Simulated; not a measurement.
# 1 ML Cr on Ta(001), 1 substrate layers: parallel and opposed starts

Does 1 ML Cr on Ta(001), 1 substrate layers prefer parallel or opposed moments?

Program: an electronic-structure code. Level of theory: PBE; plane-wave spin-polarised DFT, collinear, PAW, relaxation of atoms; PAW set soft_1. Results are calculated unless marked as measured.

In doubt: warnings of the run leave room for a lower electronic state (step 6), so energies may not be the lowest and differences between runs may mislead.

**1. Set-up**

The cell holds 2 atoms: 1 Ta and 1 Cr. Cell: a = 3.303 Å, b = 3.303 Å, c = 15.375 Å, α = 90.0°, β = 90.0°, γ = 90.0°. pseudomorphic film on the measured substrate lattice, hard-sphere layer spacings, unrelaxed, 14 A of vacuum. Vacuum lies along c.

**2. Coarse relaxation**

The atoms that the input leaves free are moved downhill until their forces fall under the threshold; the cell stays fixed.

File input.yaml:

```yaml
crystal:
  lattice:
    - [3.30256, 0.0, 0.0]
    - [0.0, 3.30256, 0.0]
    - [0.0, 0.0, 15.375108]
  atoms:
    - { symbol: Ta, position: [0.0, 0.0, 0.455281] }
    - { symbol: Cr, position: [0.5, 0.5, 0.544719], spin: 2.5 }
magnetization:
  spin_polarized: true
kpoints:
  mp_grid: { grid: [8, 8, 1] }
hamiltonian:
  xc: pbe
  pseudopotentials: { kind: paw, paw: { folder: soft_1 } }
scf:
  occupations: { method: fermi_dirac, width: 0.1 }
  lower_state_search: "off"
relax:
  adjacent_minimum: "off"
  f_tol: 0.05
  max_steps: 40
```

On the command line:

```
$ dft run input.yaml --threads 4 --pin off --max-ram 8192MiB --backend cpu --events-out ev --progress --plain --runs-dir out
```

Numbers of over 12 decimals in the logs are rounded to 6 here.

Log:

```text
Engine: dft, aarch64-unknown-linux-gnu
Pseudopotentials: kind: paw
Pseudopotential: Ta, paw, valence charge 13, recommended cutoff 420 eV (normal), soft_1/Ta.paw
Pseudopotential: Cr, paw, valence charge 14, recommended cutoff 420 eV (normal), soft_1/Cr.paw
Functional definition: PBE
  parameter kappa = 0.804
  parameter beta = 0.066725
  exchange = pbe_x(kappa = kappa, mu = beta*pi^2/3)
  correlation = pbe_c(beta = beta)
Crystal: 2 atoms, lattice volume = 167.695 Å³
Basis set: ecut = 420 eV, 3315 PW (Γ), exchange–correlation on 48×48×216 points (8 copies of the dense FFT grid, shifted against one another)
Bands: 19, of which v1, the nominal top of the filled ones, is band 14 counted from 1 (13 counted from 0)
Symmetry: 8 space group operations
Space group: P4mm (ITA 99), of the structure as read, at distance tolerance 5.5e-5 Å
Magnetic group: BNS 99.163 (UNI 823), of the structure as read, at distance tolerance 5.5e-5 Å
k-points: 15 of 64
Non-local potential: Ta, projectors of the file, l = 0: 3, l = 1: 2, l = 2: 2, l = 3: 1
Non-local potential: Cr, projectors of the file, l = 0: 3, l = 1: 2, l = 2: 3, l = 3: 1
PAW form: soft (Blöchl's): semilocal exchange-correlation on the pseudo side does not see the compensation charge
PAW one-centre angular grid: Ta, 590 points (default); XC on 64 Gauss nodes
PAW one-centre angular grid: Cr, 590 points (default); XC on 64 Gauss nodes
Initial density: superposition of atomic densities (neutral atoms: chi_scale 0, normalization atom)
Starting moments: Σ|m| = 2.5 μB on 1 of 2 sites
Initial wavefunctions: pseudopotential atomic-orbital guess
Functional: x = pbe(κ = 0.804, μ = 0.219515), c = pbe(β = 0.066725)
SCF iter   1: F=—  HF=-13309.885364 eV  |F-HF|=—  |Δ(HF+E_count)|=         —  Δρ=9.20e-2 (↑9.20e-2 ↓2.76e-2)  dr2=3.65e1  dr2_m=2.26e0  M=1.064 μB ∫|m|=1.558 μB  β_m=0.30  ethr=3.10e-3  ⟨swp⟩=6.6  Hψ=2834  notcnv=0
preconditioner: auto → LDOS  [metal: Δε(μ)=0.039 eV  Ē_g=3.865 eV  σ=0.100 eV  W_gap=0.10  n_scr=20 (ndim 8)  ℏωp=9.5 eV  f_vac=0.624  D(μ)=3.92/eV (n_scr^D=22)]
spin=Collinear: LDOS preconditioning applied to the charge; magnetization (m = ρ↑ − ρ↓) channel mixes plain (no charge-response kernel on spin).
SCF iter   2: F=—  HF=-13307.507607 eV  |F-HF|=—  |Δ(HF+E_count)|=    2.38e0  Δρ=4.08e-2 (↑4.08e-2 ↓1.89e-2)  dr2=9.54e0  dr2_m=3.79e-1  M=1.384 μB ∫|m|=2.156 μB  β_m=0.30  ethr=3.10e-3  ⟨swp⟩=2.5  Hψ=1351  notcnv=0
SCF iter   3: F=—  HF=-13306.733680 eV  |F-HF|=—  |Δ(HF+E_count)|=   7.74e-1  Δρ=9.41e-3 (↑7.47e-3 ↓9.41e-3)  dr2=1.48e-1  dr2_m=4.49e-2  M=1.607 μB ∫|m|=2.712 μB  β_m=1.00  ethr=3.10e-3  ⟨swp⟩=2.7  Hψ=1152  notcnv=0
SCF iter   4: F=—  HF=-13306.971575 eV  |F-HF|=—  |Δ(HF+E_count)|=   2.38e-1  Δρ=9.40e-3 (↑8.35e-3 ↓9.40e-3)  dr2=6.73e-1  dr2_m=9.89e-3  M=1.448 μB ∫|m|=3.048 μB  β_m=1.00  ethr=5.49e-4  ⟨swp⟩=2.0  Hψ=1372  notcnv=0
SCF iter   5: F=—  HF=-13306.953551 eV  |F-HF|=—  |Δ(HF+E_count)|=   1.80e-2  Δρ=5.87e-3 (↑5.87e-3 ↓4.85e-3)  dr2=2.21e-2  dr2_m=4.01e-2  M=1.447 μB ∫|m|=3.414 μB  β_m=1.00  ethr=5.49e-4  ⟨swp⟩=2.0  Hψ=906  notcnv=0
SCF iter   6: F=—  HF=-13306.969338 eV  |F-HF|=—  |Δ(HF+E_count)|=   1.58e-2  Δρ=2.93e-3 (↑2.93e-3 ↓2.03e-3)  dr2=1.03e-2  dr2_m=8.83e-3  M=1.383 μB ∫|m|=3.636 μB  β_m=1.00  ethr=8.19e-5  ⟨swp⟩=2.0  Hψ=962  notcnv=0
SCF iter   7: F=—  HF=-13306.984075 eV  |F-HF|=—  |Δ(HF+E_count)|=   1.47e-2  Δρ=3.05e-3 (↑3.05e-3 ↓1.18e-3)  dr2=1.62e-2  dr2_m=6.17e-3  M=1.361 μB ∫|m|=3.798 μB  β_m=0.30  ethr=3.83e-5  ⟨swp⟩=2.0  Hψ=730  notcnv=0
Mixer restart at iter 7: flushing history
spin-set hold released at iteration 7 (site moments contracting): the magnetisation degrees of freedom join the quasi-Newton model from the next iteration; the mixer history was flushed
SCF iter   8: F=—  HF=-13306.995696 eV  |F-HF|=—  |Δ(HF+E_count)|=   1.16e-2  Δρ=2.73e-3 (↑2.73e-3 ↓1.48e-3)  dr2=8.07e-3  dr2_m=6.47e-3  M=1.366 μB ∫|m|=3.845 μB  β_m=0.52  ethr=3.83e-5  ⟨swp⟩=1.2  Hψ=595  notcnv=0
SCF iter   9: F=—  HF=-13307.014026 eV  |F-HF|=—  |Δ(HF+E_count)|=   1.83e-2  Δρ=2.46e-3 (↑2.46e-3 ↓1.33e-3)  dr2=3.43e-3  dr2_m=5.38e-3  M=1.391 μB ∫|m|=4.035 μB  β_m=0.82  ethr=2.99e-5  ⟨swp⟩=2.0  Hψ=869  notcnv=0
SCF iter  10: F=—  HF=-13307.018011 eV  |F-HF|=—  |Δ(HF+E_count)|=   3.98e-3  Δρ=7.58e-4 (↑7.58e-4 ↓5.54e-4)  dr2=3.33e-3  dr2_m=6.76e-5  M=1.401 μB ∫|m|=4.207 μB  β_m=0.80  ethr=1.27e-5  ⟨swp⟩=2.3  Hψ=1142  notcnv=0
SCF iter  11: F=—  HF=-13307.018078 eV  |F-HF|=—  |Δ(HF+E_count)|=   6.72e-5  Δρ=1.83e-4 (↑8.88e-5 ↓1.83e-4)  dr2=1.01e-4  dr2_m=1.54e-5  M=1.403 μB ∫|m|=4.217 μB  β_m=0.90  ethr=1.23e-5  ⟨swp⟩=1.1  Hψ=574  notcnv=0
SCF iter  12: F=-13307.018123 eV  HF=-13307.018123 eV  |F-HF|=2.10e-7  |Δ(HF+E_count)|=   4.52e-5  Δρ=2.30e-5 (↑2.10e-5 ↓2.30e-5)  dr2=1.39e-6  dr2_m=4.41e-7  M=1.404 μB ∫|m|=4.234 μB  ethr=2.31e-7  ⟨swp⟩=3.0  Hψ=1973  notcnv=0
SCF 1 converged in 12 iterations: F = -13307.018123 eV  dr2 = 1.39e-6
[...]
relax step   1: F+E_penalty+E_count = -13307.01812339 eV  Δ(F+E_penalty+E_count) = +0.000e0 eV  max|allowed force component| = 1.138e0 eV/Å  Δτ_max = 0.0000 Å  (12 SCF iters, dr2 threshold 6.25e-5 eV, accepted)
[...]
relax step   2: F+E_penalty+E_count = -13307.18845135 eV  Δ(F+E_penalty+E_count) = -1.703e-1 eV  max|allowed force component| = 3.289e-1 eV/Å  Δτ_max = 0.1950 Å  (8 SCF iters, dr2 threshold 8.09e-5 eV, accepted)
[...]
relax step   4: F+E_penalty+E_count = -13307.20371938 eV  Δ(F+E_penalty+E_count) = -7.663e-4 eV  max|allowed force component| = 1.278e-2 eV/Å  Δτ_max = 0.0114 Å  (8 SCF iters, accepted)
SCF converged after 8 iterations
Magnetization: 0.9601 μB (13.9801 up, 13.0199 down)
Absolute magnetization: 2.9144 μB (∫|ρ↑−ρ↓|, with the PAW one-centre terms)
Spin contamination: 0.5538 ħ² per cell (⟨S²⟩ above its minimum at these occupations)
Per-site moments (μB) at R_I (Å): [(-0.515268, 1.060886), (1.770200, 1.060886)]
Free energy (F): -13307.203719 eV
Harris-Foulkes:  -13307.203719 eV  (|F-HF|=6.54e-9)
Internal energy: -13307.127103 eV  (E = F + TS)
E sigma→0 (E₀):  -13307.165411 eV
Entropy (-TS):   -0.076617 eV (-38.308 meV/atom)
Fermi energy:    0.262828 eV
--- Per-component energies (eV) ---
  E_band       = -747.254298
  E_kinetic    = 690.151571
  E_local      = -13122.649776  (includes V_loc(G=0)·N_el)
  E_nonlocal   = 35.051492
  E_hartree    = 6200.944874
  E_xc         = -431.800019
  E_vxc        = -373.865982  (∫ρ·V_xc dr)
  E_paw        = -9526.184106  (= ΣΔE_a)
  E_vpaw       = -377.824078  (= ΣTr[D̂ρ^β])
  E_aug_tail   = 0.000925  (compensation charges beyond the density's cutoff)
  E_ewald      = 2847.357937
  E_smearing   = -0.076617  (= −TS)
  E_closure    = 0.000000  (closes the sum)
  Σ components = -13307.203719   (vs F -13307.203719, Δ=0.00e0)
--- Forces (eV/Å), atoms counted from 1 ---
  atom   1  Ta     0.00000000    -0.00000000     0.01276330
  atom   2  Cr    -0.00000000    -0.00000000    -0.01280584
  max |Σ_I F_I| component: 4.25e-5 eV/Å
--- Relaxed structure (4 steps of the walk, 4 accepted, 0 SCFs on fresh bases) ---
  F+E_penalty+E_count = -13307.20371938 eV   max|allowed force component| = 1.278e-2 eV/Å
  atoms:
    - { symbol: Ta, position: [8.755359701197311e-18, 0, 0.464961] }
    - { symbol: Cr, position: [0.500000, 0.500000, 0.535039] }
```

Elapsed: 9.9 s, on 4 threads of Arm Neoverse V1, shared host; peak memory 0.45 GiB; 36 s of CPU time.

Relaxation path:

| step | energy less that of the first step (eV) | largest force component (eV/Å) |
| --- | --- | --- |
| 1 | 0.0000 | 1.1379 |
| 2 | -0.1703 | 0.3289 |
| 3 | -0.1848 | 0.0792 |
| 4 | -0.1856 | 0.0128 |

The run keeps the 8 symmetry operations that it works with, so distortions that break them were not tested.

The atoms that moved most (Å):

| atom | dx | dy | dz | length |
| --- | --- | --- | --- | --- |
| Ta1 | 0.000 | 0.000 | 0.149 | 0.149 |
| Cr2 | 0.000 | 0.000 | -0.149 | 0.149 |

The relaxed structure:

```xyz
2
Lattice="3.3026 0.0000 0.0000 0.0000 3.3026 0.0000 0.0000 0.0000 15.3751" Properties=species:S:1:pos:R:3
Ta    0.0000    0.0000    7.1488
Cr    1.6513    1.6513    8.2263
```

The relaxation ends 93 meV an atom lower, with a largest force component of 0.013 eV/Å.

**3. Relaxation**

The relaxation goes on from the geometry reached so far.

input.yaml, the sections that differ from step 2:

```yaml
crystal:
  lattice:
    - [3.30256, 0.0, 0.0]
    - [0.0, 3.30256, 0.0]
    - [0.0, 0.0, 15.375108]
  atoms:
    - { symbol: Ta, position: [0.0, 0.0, 0.46496062] }
    - { symbol: Cr, position: [0.5, 0.5, 0.53503938], spin: 2.5 }
kpoints:
  mp_grid: { grid: [10, 10, 1] }
relax:
  adjacent_minimum: "off"
  f_tol: 0.01
  max_steps: 60
# magnetization, hamiltonian, scf: as in step 2
```

Log:

```text
[...]
Crystal: 2 atoms, lattice volume = 167.695 Å³
Basis set: ecut = 420 eV, 3315 PW (Γ), exchange–correlation on 48×48×216 points (8 copies of the dense FFT grid, shifted against one another)
Bands: 19, of which v1, the nominal top of the filled ones, is band 14 counted from 1 (13 counted from 0)
[... 1 set-up line as in the run before ...]
[...]
k-points: 21 of 100
[...]
Starting moments: Σ|m| = 2.5 μB on 1 of 2 sites
[...]
SCF iter   1: F=—  HF=-13309.930015 eV  |F-HF|=—  |Δ(HF+E_count)|=         —  Δρ=9.16e-2 (↑9.16e-2 ↓2.60e-2)  dr2=2.75e1  dr2_m=2.71e0  M=0.732 μB ∫|m|=1.450 μB  β_m=0.30  ethr=3.10e-3  ⟨swp⟩=7.1  Hψ=4059  notcnv=0
[...]
SCF iter  13: F=-13307.206804 eV  HF=-13307.206806 eV  |F-HF|=1.99e-6  |Δ(HF+E_count)|=   3.94e-7  Δρ=2.02e-5 (↑2.02e-5 ↓1.06e-5)  dr2=2.43e-6  dr2_m=1.63e-7  M=0.985 μB ∫|m|=2.955 μB  ethr=9.26e-9  ⟨swp⟩=3.4  Hψ=2710  notcnv=0
SCF 1 converged in 13 iterations: F = -13307.206804 eV  dr2 = 2.43e-6
[...]
relax step   1: F+E_penalty+E_count = -13307.20680360 eV  Δ(F+E_penalty+E_count) = +0.000e0 eV  max|allowed force component| = 2.189e-2 eV/Å  Δτ_max = 0.0000 Å  (13 SCF iters, dr2 threshold 2.50e-6 eV, accepted)
[...]
SCF 2 converged in 7 iterations: F = -13307.206864 eV  dr2 = 1.79e-8
relax step   2: F+E_penalty+E_count = -13307.20686407 eV  Δ(F+E_penalty+E_count) = -6.047e-5 eV  max|allowed force component| = 1.424e-3 eV/Å  Δτ_max = 0.0025 Å  (7 SCF iters, accepted)
SCF converged after 7 iterations
Magnetization: 0.9817 μB (13.9909 up, 13.0091 down)
Absolute magnetization: 2.9367 μB (∫|ρ↑−ρ↓|, with the PAW one-centre terms)
[...]
Per-site moments (μB) at R_I (Å): [(-0.515858, 1.060017), (1.790999, 1.060017)]
Free energy (F): -13307.206864 eV
[...]
Internal energy: -13307.133792 eV  (E = F + TS)
E sigma→0 (E₀):  -13307.170328 eV
Entropy (-TS):   -0.073073 eV (-36.536 meV/atom)
Fermi energy:    0.263578 eV
[...]
--- Forces (eV/Å), atoms counted from 1 ---
  atom   1  Ta     0.00000000     0.00000000     0.00137360
  atom   2  Cr    -0.00000000     0.00000000    -0.00147482
  max |Σ_I F_I| component: 1.01e-4 eV/Å
--- Relaxed structure (2 steps of the walk, 2 accepted, 0 SCFs on fresh bases) ---
  F+E_penalty+E_count = -13307.20686407 eV   max|allowed force component| = 1.424e-3 eV/Å
  atoms:
    - { symbol: Ta, position: [1.481637288049629e-19, 0, 0.465124] }
    - { symbol: Cr, position: [0.500000, 0.500000, 0.534876] }
```

Elapsed: 6.8 s, on 4 threads; peak memory 0.47 GiB.

Hardly anything moved in the relaxation; the energy changed by under 0.2 meV an atom.

**4. Start 1: ferro +**

The first start has every moment pointing the same way.

input.yaml, the sections that differ from step 3:

```yaml
crystal:
  lattice:
    - [3.30256, 0.0, 0.0]
    - [0.0, 3.30256, 0.0]
    - [0.0, 0.0, 15.375108]
  atoms:
    - { symbol: Ta, position: [0.0, 0.0, 0.46512442] }
    - { symbol: Cr, position: [0.5, 0.5, 0.53487558], spin: 2.5 }
checkpoint:
  write: ground.run
  compress: false
  write_wavefunctions: false
  write_every: 100000
# magnetization, kpoints, hamiltonian, scf: as in step 3
# relax: removed
```

Log:

```text
[...]
Crystal: 2 atoms, lattice volume = 167.695 Å³
Basis set: ecut = 420 eV, 3315 PW (Γ)
Bands: 19, of which v1, the nominal top of the filled ones, is band 14 counted from 1 (13 counted from 0)
[... 1 set-up line as in the run before ...]
[...]
k-points: 21 of 100
[...]
Starting moments: Σ|m| = 2.5 μB on 1 of 2 sites
[...]
SCF iter   1: F=—  HF=-13309.925272 eV  |F-HF|=—  |Δ(HF+E_count)|=         —  Δρ=9.16e-2 (↑9.16e-2 ↓2.59e-2)  dr2=2.74e1  dr2_m=2.71e0  M=0.730 μB ∫|m|=1.447 μB  β_m=0.30  ethr=3.10e-3  ⟨swp⟩=7.2  Hψ=4071  notcnv=0
[...]
SCF iter  15: F=-13307.206842 eV  HF=-13307.206842 eV  |F-HF|=1.58e-9  |Δ(HF+E_count)|=   2.86e-8  Δρ=1.04e-6 (↑1.04e-6 ↓6.24e-7)  dr2=4.00e-9  dr2_m=5.59e-10  M=0.982 μB ∫|m|=2.936 μB  ethr=3.70e-10  ⟨swp⟩=2.5  Hψ=1581  notcnv=0
SCF 1 converged in 15 iterations: F = -13307.206842 eV  dr2 = 4.00e-9
[...]
SCF converged after 15 iterations
Magnetization: 0.9818 μB (13.9909 up, 13.0091 down)
Absolute magnetization: 2.9364 μB (∫|ρ↑−ρ↓|, with the PAW one-centre terms)
[...]
Per-site moments (μB) at R_I (Å): [(-0.515773, 1.060018), (1.790851, 1.060018)]
Free energy (F): -13307.206842 eV
[...]
Internal energy: -13307.133768 eV  (E = F + TS)
E sigma→0 (E₀):  -13307.170305 eV
Entropy (-TS):   -0.073074 eV (-36.537 meV/atom)
Fermi energy:    0.263489 eV
[...]
```

Wall time 4.3 s (4 threads); peak memory 0.43 GiB.

Site moment by atom:

| atom | site moment (μB) |
| --- | --- |
| Ta1 | -0.52 |
| Cr2 | 1.79 |

The run ends ferrimagnetic, with moments up to 1.79 μB.

**5. Order 2, typed as antiferro q=(1/2,1/2,0) +−**

Wavevectors q are in fractions of the reciprocal vectors of the first cell as typed.

Opposed moments come next; the k mesh has the same density, so that energies compare.

The cell is doubled to 4 atoms to hold this order.

input.yaml, the sections that differ from step 4:

```yaml
crystal:
  lattice:
    - [6.60512, 0.0, 0.0]
    - [3.30256, 3.30256, 0.0]
    - [0.0, 0.0, 15.375108]
  atoms:
    - { symbol: Ta, position: [0.0, 0.0, 0.46512442] }
    - { symbol: Ta, position: [0.5, 0.0, 0.46512442] }
    - { symbol: Cr, position: [0.0, 0.5, 0.53487558], spin: 2.5 }
    - { symbol: Cr, position: [0.5, 0.5, 0.53487558], spin: -2.5 }
kpoints:
  mp_grid: { grid: [5, 10, 1] }
# magnetization, hamiltonian, scf, checkpoint: as in step 4
```

Log:

```text
[...]
Crystal: 4 atoms, lattice volume = 335.390 Å³
Basis set: ecut = 420 eV, 6523 PW (Γ)
Bands: 36, of which v1, the nominal top of the filled ones, is band 27 counted from 1 (26 counted from 0)
[... 1 set-up line as in the run before ...]
[...]
k-points: 12 of 50
[...]
Starting moments: Σ|m| = 5 μB on 2 of 4 sites
Starting magnetic order: antiferromagnet; a translation exchanges its spin sublattices: spin-degenerate at every k-point
[...]
the translation (0.5, 0, 0) carries every atom to within crystal.symmetry.tolerance of an atom of its element with the starting moment reversed, but both spin channels are solved: the dense FFT box has an odd point count along it
SCF iter   1: F=—  HF=-26619.962141 eV  |F-HF|=—  |Δ(HF+E_count)|=         —  Δρ=6.62e-2 (↑6.62e-2 ↓6.62e-2)  dr2=5.49e1  dr2_m=5.01e0  M=0.000 μB ∫|m|=2.681 μB  β_m=0.30  ethr=3.10e-3  ⟨swp⟩=8.6  Hψ=4165  notcnv=0
[...]
SCF iter  16: F=-26614.250443 eV  HF=-26614.250443 eV  |F-HF|=5.73e-9  |Δ(HF+E_count)|=   2.91e-8  Δρ=9.83e-7 (↑7.93e-7 ↓9.83e-7)  dr2=1.71e-8  dr2_m=1.08e-9  M=0.000 μB ∫|m|=3.550 μB  ethr=1.85e-10  ⟨swp⟩=1.2  Hψ=2084  notcnv=0
SCF 1 converged in 16 iterations: F = -26614.250443 eV  dr2 = 1.71e-8
[...]
SCF converged after 16 iterations
Magnetization: 0.0000 μB (27.0000 up, 27.0000 down)
Absolute magnetization: 3.5556 μB (∫|ρ↑−ρ↓|, with the PAW one-centre terms)
[...]
Per-site moments (μB) at R_I (Å): [(-6.264309148134867e-6, 1.060018), (-6.264309147795435e-6, 1.060018), (1.399819, 1.060018), (-1.399793, 1.060018)]
Free energy (F): -26614.250443 eV
[...]
Internal energy: -26614.047122 eV  (E = F + TS)
E sigma→0 (E₀):  -26614.148783 eV
Entropy (-TS):   -0.203321 eV (-50.830 meV/atom)
Fermi energy:    0.322556 eV
[...]
```

Elapsed: 8.7 s, on 4 threads; peak memory 0.71 GiB.

Site moment by atom:

| atom | site moment (μB) |
| --- | --- |
| Ta1 | 0.00 |
| Ta2 | 0.00 |
| Cr3 | 1.40 |
| Cr4 | -1.40 |

The run ends antiferromagnetic, with moments up to 1.40 μB, 40.8 meV an atom above the first run in free energy.

**6. Order 3, typed as antiferro q=(0,1/2,0) +−**

The density is converged from the given moments; the state reached depends on that start.

This order needs a doubled cell of 4 atoms.

This run holds the same structure in another cell (a 6.605 → 3.303 Å, b 4.671 → 6.605 Å, γ 45.0 → 90.0°).

input.yaml, the sections that differ from step 5:

```yaml
crystal:
  lattice:
    - [3.30256, 0.0, 0.0]
    - [0.0, 6.60512, 0.0]
    - [0.0, 0.0, 15.375108]
  atoms:
    - { symbol: Ta, position: [0.0, 0.0, 0.46512442] }
    - { symbol: Ta, position: [0.0, 0.5, 0.46512442] }
    - { symbol: Cr, position: [0.5, 0.25, 0.53487558], spin: 2.5 }
    - { symbol: Cr, position: [0.5, 0.75, 0.53487558], spin: -2.5 }
kpoints:
  mp_grid: { grid: [10, 5, 1] }
# magnetization, hamiltonian, scf, checkpoint: as in step 5
```

Log:

```text
[...]
Crystal: 4 atoms, lattice volume = 335.390 Å³
Basis set: ecut = 420 eV, 6595 PW (Γ)
Bands: 36, of which v1, the nominal top of the filled ones, is band 27 counted from 1 (26 counted from 0)
Symmetry: 4 space group operations
[...]
k-points: 18 of 50
[...]
Starting moments: Σ|m| = 5 μB on 2 of 4 sites
[...]
Absolute magnetization: 1.3684 μB (∫|ρ↑−ρ↓|, with the PAW one-centre terms)
[...]
Per-site moments (μB) at R_I (Å): [(8.389669044170853e-6, 1.060018), (8.389669044084445e-6, 1.060018), (0.539029, 1.060018), (-0.539101, 1.060018)]
Free energy (F): -26614.110755 eV
[...]
Internal energy: -26613.868135 eV  (E = F + TS)
E sigma→0 (E₀):  -26613.989445 eV
Entropy (-TS):   -0.242620 eV (-60.655 meV/atom)
Fermi energy:    0.297225 eV
[...]
[key lines of the parts left out:]
SCF converged after 29 iterations
Magnetization: -0.0000 μB (27.0000 up, 27.0000 down)
```

It took 25 s on 4 threads; peak memory 0.77 GiB.

Site moment by atom:

| atom | site moment (μB) |
| --- | --- |
| Ta1 | 0.000 |
| Ta2 | 0.000 |
| Cr3 | 0.539 |
| Cr4 | -0.539 |

The run ends antiferromagnetic, with moments up to 0.539 μB, 75.7 meV an atom above the first run in free energy.

**7. Ranking**

Lowest of the starts tried; no proof of the ground state. Ranking, by row:

| typed order | final state | order kept | energy over the lowest (meV an atom) | energy (meV a magnetic atom) | largest moment (μB) | net moment (μB a cell) | atoms |
| --- | --- | --- | --- | --- | --- | --- | --- |
| ferro + | ferrimagnetic | yes | 0 | 0 | 1.791 | 0.982 | 2 |
| antiferro q=(1/2,1/2,0) +- | antiferromagnetic | yes | 40.81 | 81.62 | 1.4 | 0 | 4 |
| antiferro q=(0,1/2,0) +- | antiferromagnetic | yes | 75.73 | 151.5 | 0.539 | 0 | 4 |

**8. Summary of results**

* lowest state found: ferrimagnetic (typed ferro +)
* largest site moment in that state: 1.79 μB
* net moment a cell in that state: 0.98 μB
* next state: antiferromagnetic, 81.6 meV a magnetic atom higher

Of the runs that finished, the ferrimagnetic state from the start «ferro +» lies lowest, with moments up to 1.79 μB, 82 meV a magnetic atom below the next, an antiferromagnetic state. These are free energies at a smearing of 0.1 eV; extrapolated to zero width the step to the next state is 95.9 meV a magnetic atom.

**Limits.** Only free energies at a smearing of 0.1 eV are compared; with states at the Fermi level the differences shift at zero width. Only 3 distinct end states were reached, which is no proof of the ground state: further patterns and wavevectors are not in the ranking. The self-consistent state leaves out spin–orbit coupling, though moments sit on 4d or 5d atoms. The program's own search for lower states was off in the run that this rests on.

[Logs and program files are shortened in this print: banners, set-up blocks, solver, clock and traceback lines can be left out without a mark of their own.]

[Logs are printed without paths, hosts, clocks, repeated set-up lines and the standing remarks that a program may print on its own settings, such as how far it seeks lower states.]

[Hosts, paths, dates, database ids (printed as entryN), source tags and the programs' standing remarks are cut or masked in the printed files.]

[Where a cell is said to come from a database of computed structures, the database is the Materials Project.]
